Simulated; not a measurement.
# The stack of 2H-WSSe under blue phosphorene, upper layer turned by 180° between two gates, part 3 of 3

How do the bands of the stack of 2H-WSSe under blue phosphorene, upper layer turned by 180° follow a displacement field between two gates?

Plane-wave DFT, PBE-D3(BJ), built-in PAW.

So far, gap along the path (eV): step 3 (gated layer, displacement field 0) 1.07; step 4 (displacement field 0.543 V/nm) 1.09; step 5 (displacement field 1.09 V/nm) 1.11; step 6 (displacement field 2.17 V/nm) 1.15; step 7 (displacement field 4.34 V/nm) 1.17.

## Step 8: The series together

This step: plane-wave DFT, PBE-D3(BJ), built-in PAW; response to a displacement field between two gates.

The potential behind each gate is read from every run and counted from the uncharged case.

This step gave:

```
electrostatic distance between the gates : 8.367 Å
geometric distance between the gates     : 17.53 Å
```

Electron's potential behind the upper gate less behind the lower, less the value without field. The step of the electron's potential energy between the gates by displacement field D/eps0:

| displacement field D/eps0 (V/nm) | step of the electron's potential energy between the gates (eV) |
| --- | --- |
| 0.00 | 0 |
| 0.54 | 0.455 |
| 1.09 | 0.910 |
| 2.17 | 1.82 |
| 4.34 | 3.63 |

The smaller of the gaps on the path and on the k-mesh, counted as 0 under 0.03 eV. Table of gap by displacement field D/eps0:

| displacement field D/eps0 (V/nm) | gap (eV) |
| --- | --- |
| 0.00 | 1.07 |
| 0.54 | 1.09 |
| 1.09 | 1.11 |
| 2.17 | 1.15 |
| 4.34 | 1.17 |

By hand: 4.34 V/nm over the 17.53 Å between the sheets would give 7.61 V in vacuum; the run has 3.63 V, as over 8.37 Å.

## Step 9: Varying the input

This step: plane-wave DFT, PBE-D3(BJ), built-in PAW, but for the change named below.

A run with a changed input: it repeats the earlier run at 0.543 V/nm with hamiltonian.pseudopotentials to kind: paw, source: dft.

input.yaml reads:

```yaml
crystal:
  lattice:
    - [3.2350368423, 0.0, 0.0]
    - [-1.6175184211, 2.8016240876, 0.0]
    - [0.0, 0.0, 45.4265331153]
  atoms:
    - { symbol: Se, position: [0.3333333333, 0.6666666667, 0.417157082] }
    - { symbol: W, position: [0.0, 0.0, 0.4548829214] }
    - { symbol: S, position: [0.3333333333, 0.6666666667, 0.4886674646] }
    - { symbol: P, position: [0.6666666667, 0.3333333333, 0.5554049992] }
    - { symbol: P, position: [0.0, 0.0, 0.582842918] }
  periodic: [true, true, false]
  symmetry: { detect: true }
kpoints:
  mp_grid: { grid: [54, 54, 1] }
  band_path:
    path: [[0, 0, 0], [0.5, 0, 0], [0.33333333, 0.33333333, 0], [0, 0, 0]]
    npoints: 16
hamiltonian:
  xc: pbe
  dispersion: d3bj
  pseudopotentials: { kind: paw, source: dft }
scf:
  occupations: { method: fermi_dirac, width: 0.02585 }
  convergence: { dr2_threshold: 1.0e-10 }
output:
  forces: true
  eigenvalues: true
  write_potential: true
  write_density: true
  volumetric_format: npy
external_charges:
  - { charge: 0, barrier: 10, axis: 3, height: 29.977, sigma: 0.25 }
  - { charge: -0.002719, axis: 3, height: 31.477, sigma: 0.5 }
  - { charge: 0, barrier: 10, axis: 3, height: 15.45, sigma: 0.25 }
  - { charge: 0.002719, axis: 3, height: 13.95, sigma: 0.5 }
```

Started as:

```console
> dft run input.yaml --threads 4 --pin off --max-ram 6144MiB --backend cpu --events-out ev --progress --plain --runs-dir out
```

Numbers of over 12 decimals in the logs are rounded to 6 here.

The program printed:

```text
[...]
Crystal: 5 atoms, lattice volume = 411.717 Å³
Basis set: ecut = 760 eV, 19723 PW (Γ), exchange–correlation on 72×72×960 points (8 copies of the dense FFT grid, shifted against one another)
Bands: 36, of which v1, the nominal top of the filled ones, is band 30 counted from 1 (29 counted from 0)
Symmetry: 6 space group operations
[...]
k-points: 271 of 2916 (time reversal used)
[...]
SCF iter   1: F=—  HF=-25767.794727 eV  |F-HF|=—  |Δ(HF+E_count)|=         —  Δρ=1.91e-2  dr2=1.91e0  ethr=3.10e-3  ⟨swp⟩=22.8  Hψ=92978  notcnv=0
[...]
SCF iter  17: F=-25767.334588 eV  HF=-25767.334588 eV  |F-HF|=9.46e-11  |Δ(HF+E_count)|=  6.55e-11  Δρ=2.58e-8  dr2=7.21e-12  ethr=1.00e-12  ⟨swp⟩=10.8  Hψ=65028  notcnv=0
SCF 1 converged in 17 iterations: F = -25767.334588 eV  dr2 = 7.21e-12
[...]
SCF converged after 17 iterations
an eigenvalue changed by more than its tolerance at an iteration that met the thresholds in force, so the SCF went on 2 times: the last check was not made
the last check of whether an eigenvalue changes by more than its tolerance under the output density was not made (no_room)
Free energy (F): -25767.334588 eV
[...]
Internal energy: -25767.334588 eV  (E = F + TS)
E sigma→0 (E₀):  -25767.334588 eV
Fermi energy:    -4.364523 eV
[...]
--- Forces (eV/Å), atoms and charges each counted from 1 ---
  atom   1  Se     0.00000000    -0.00000000    -0.00122858
  atom   2  W     -0.00000000     0.00000000    -0.00472529
  atom   3  S     -0.00000000    -0.00000000     0.01214990
  atom   4  P      0.00000000    -0.00000000    -0.00137997
  atom   5  P      0.00000000     0.00000000    -0.00631362
  external charge   1     0.00000000     0.00000000     0.00834750
  external charge   2     0.00000000     0.00000000    -0.00007392
  external charge   3     0.00000000     0.00000000    -0.00684961
  external charge   4     0.00000000     0.00000000     0.00007371
  max |Σ_I F_I| component, the external charges' with the atoms': 1.19e-7 eV/Å
--- Band table (eV; the first three rows and the last of 271) ---
  k-point 0: bands = [... 26 lower, -6.3192, -5.7633, -5.7633, -4.9068, -2.4504, -2.4504, -2.1863, -2.1863, ... 2 higher]
  k-point 1: bands = [... 26 lower, -6.3155, -5.8188, -5.7778, -4.9102, -2.4568, -2.4423, -2.2104, -2.1903, ... 2 higher]
  k-point 2: bands = [... 26 lower, -6.3050, -5.9762, -5.8201, -4.9213, -2.4750, -2.4202, -2.2777, -2.2004, ... 2 higher]
  k-point 270: bands = [... 26 lower, -7.7909, -7.5940, -7.5265, -5.3621, -3.6724, -3.6179, -2.3174, -1.5474, ... 2 higher]
```

Wall time 11 min (4 threads of Arm Neoverse V2, shared host); peak memory 5.2 GiB; 43 min of CPU time.

| quantity | this run | earlier run | difference |
| --- | --- | --- | --- |
| gap along the path (eV) | 1.092 | 1.091 | 7.1e-4 |
| smallest direct gap along the path (eV) | 1.690 | 1.690 | -1.1e-4 |
| gap on the k-mesh (eV) | 1.092 | 1.092 | 7.2e-4 |
| potential beyond the upper barrier and gate, less the barrier, from the Fermi level (eV) | 4.920 | 4.920 | -4.6e-4 |

Nothing in the table moves by 0.01 in its unit. The run took 17 SCF cycles against 14.

The change did no harm here.

## Step 10: A changed input

This step: plane-wave DFT, PBE-D3(BJ), built-in PAW.

Another changed input: it repeats the earlier run at 0.543 V/nm with scf.n_extra_bands to 8, scf.occupations.method from fermi_dirac to gaussian and scf.occupations.width from 0.02585 to 0.1.

Changes to input.yaml since step 9:

```diff
@@ -21,6 +21,6 @@
   dispersion: d3bj
-  pseudopotentials: { kind: paw, source: dft }
 scf:
-  occupations: { method: fermi_dirac, width: 0.02585 }
+  occupations: { method: gaussian, width: 0.1 }
   convergence: { dr2_threshold: 1.0e-10 }
+  n_extra_bands: 8
 output:
```

The program printed:

```text
[...]
Crystal: 5 atoms, lattice volume = 411.717 Å³
Basis set: ecut = 420 eV, 8203 PW (Γ), exchange–correlation on 48×48×640 points (8 copies of the dense FFT grid, shifted against one another)
Bands: 31, of which v1, the nominal top of the filled ones, is band 23 counted from 1 (22 counted from 0)
Symmetry: 6 space group operations
[...]
k-points: 271 of 2916 (time reversal used)
[...]
SCF iter   1: F=—  HF=-18271.376936 eV  |F-HF|=—  |Δ(HF+E_count)|=         —  Δρ=1.90e-2  dr2=1.86e0  ethr=3.10e-3  ⟨swp⟩=18.3  Hψ=82702  notcnv=0
[...]
SCF iter  14: F=-18270.936773 eV  HF=-18270.936773 eV  |F-HF|=7.28e-11  |Δ(HF+E_count)|=   1.31e-9  Δρ=6.96e-8  dr2=2.22e-11  ethr=1.00e-12  ⟨swp⟩=27.3  Hψ=83877  notcnv=0
SCF 1 converged in 14 iterations: F = -18270.936773 eV  dr2 = 2.22e-11
[...]
SCF converged after 14 iterations
Free energy (F): -18270.936773 eV
[...]
Internal energy: -18270.936773 eV  (E = F + TS)
E sigma→0 (E₀):  -18270.936773 eV
Fermi energy:    -4.363159 eV
[...]
--- Forces (eV/Å), atoms and charges each counted from 1 ---
  atom   1  Se     0.00000000     0.00000000     0.00686595
  atom   2  W      0.00000000     0.00000000    -0.00208736
  atom   3  S     -0.00000000    -0.00000000     0.00140312
  atom   4  P     -0.00000000    -0.00000000    -0.00262383
  atom   5  P      0.00000000    -0.00000000    -0.00505556
  external charge   1     0.00000000     0.00000000     0.00834738
  external charge   2     0.00000000     0.00000000    -0.00007392
  external charge   3     0.00000000     0.00000000    -0.00685047
  external charge   4     0.00000000     0.00000000     0.00007371
  max |Σ_I F_I| component, the external charges' with the atoms': 9.68e-7 eV/Å
--- Band table (eV; the first three rows and the last of 271) ---
  k-point 0: bands = [... 19 lower, -6.3199, -5.7636, -5.7636, -4.9075, -2.4514, -2.4514, -2.1869, -2.1869, ... 4 higher]
  k-point 1: bands = [... 19 lower, -6.3162, -5.8191, -5.7780, -4.9109, -2.4578, -2.4433, -2.2111, -2.1909, ... 4 higher]
  k-point 2: bands = [... 19 lower, -6.3056, -5.9765, -5.8203, -4.9220, -2.4760, -2.4212, -2.2784, -2.2010, ... 4 higher]
  k-point 270: bands = [... 19 lower, -7.7906, -7.5943, -7.5268, -5.3636, -3.6737, -3.6198, -2.3187, -1.5505, ... 4 higher]
```

It took 2.7 min on 4 threads; peak memory 2.6 GiB; 11 min of CPU time.

This step gave:

```
gap on the k-mesh                                                                   : 1.092 eV
gap along the path                                                                  : 1.091 eV
smallest direct gap along the path                                                  : 1.690 eV
gap, the smaller of path and mesh                                                   : 1.091 eV
potential beyond the upper barrier and gate, less the barrier, from the Fermi level : 4.918 eV
```

The electronic bands at the labelled points (eV, zero at the Fermi level of the run, which the smearing sets inside the gap):

| point | band 20 | band 21 | band 22 | band 23 | band 24 | band 25 | band 26 | band 27 |
| --- | --- | --- | --- | --- | --- | --- | --- | --- |
| Γ | -1.96 | -1.40 | -1.40 | -0.54 | 1.91 | 1.91 | 2.18 | 2.18 |
| halfway | -2.81 | -2.59 | -1.97 | -1.24 | 0.86 | 1.20 | 1.51 | 2.20 |
| M | -3.42 | -2.68 | -2.01 | -1.87 | 0.67 | 1.68 | 1.76 | 2.07 |
| halfway | -3.73 | -3.30 | -2.66 | -1.35 | 1.31 | 1.49 | 2.28 | 2.59 |
| K | -3.43 | -3.23 | -3.16 | -1.00 | 0.69 | 0.74 | 2.04 | 2.81 |
| halfway | -3.09 | -2.49 | -1.79 | -1.34 | 0.86 | 1.57 | 1.89 | 2.41 |
| Γ | -1.96 | -1.40 | -1.40 | -0.54 | 1.91 | 1.91 | 2.18 | 2.18 |

| quantity | this run | earlier run | difference |
| --- | --- | --- | --- |
| gap along the path (eV) | 1.091 | 1.091 | 1.0e-6 |
| smallest direct gap along the path (eV) | 1.690 | 1.690 | 2.0e-6 |
| gap on the k-mesh (eV) | 1.092 | 1.092 | 5.7e-7 |
| potential beyond the upper barrier and gate, less the barrier, from the Fermi level (eV) | 4.918 | 4.920 | -0.0024 |

Nothing in the table moves by 0.01 in its unit.

## Step 11: Outcome

```yaml
gap_with_uncharged_gates: 1.07 eV
electrostatic_distance_between_the_gates: 8.37 Å
geometric_distance_between_the_gates: 17.5 Å
gap_at_4p34_v_nm: 1.17 eV
```

In words: The gap goes from 1.07 to 1.17 eV at 4.3 V/nm. The layers screen the field: the voltage is that of a vacuum gap 9.2 Å narrower than the real distance. The gates are charged sheets behind model barriers, not atoms. Gaps are the smaller of those on the path and on the mesh; band edges between these points would make them smaller still. Spin-orbit coupling is left out, which matters for the bands of elements this heavy.

[Logs are printed without paths, hosts, clocks, repeated set-up lines and the standing remarks that a program may print on its own settings, such as how far it seeks lower states.]

[Hosts, paths, dates, database ids (printed as entryN), source tags and the programs' standing remarks are cut or masked in the printed files.]

[Maps of the electrostatic potential energy from the program leave out the sawtooth potential of an applied field or a dipole correction, so their vacuum need not be flat; planar profiles and work functions include it.]
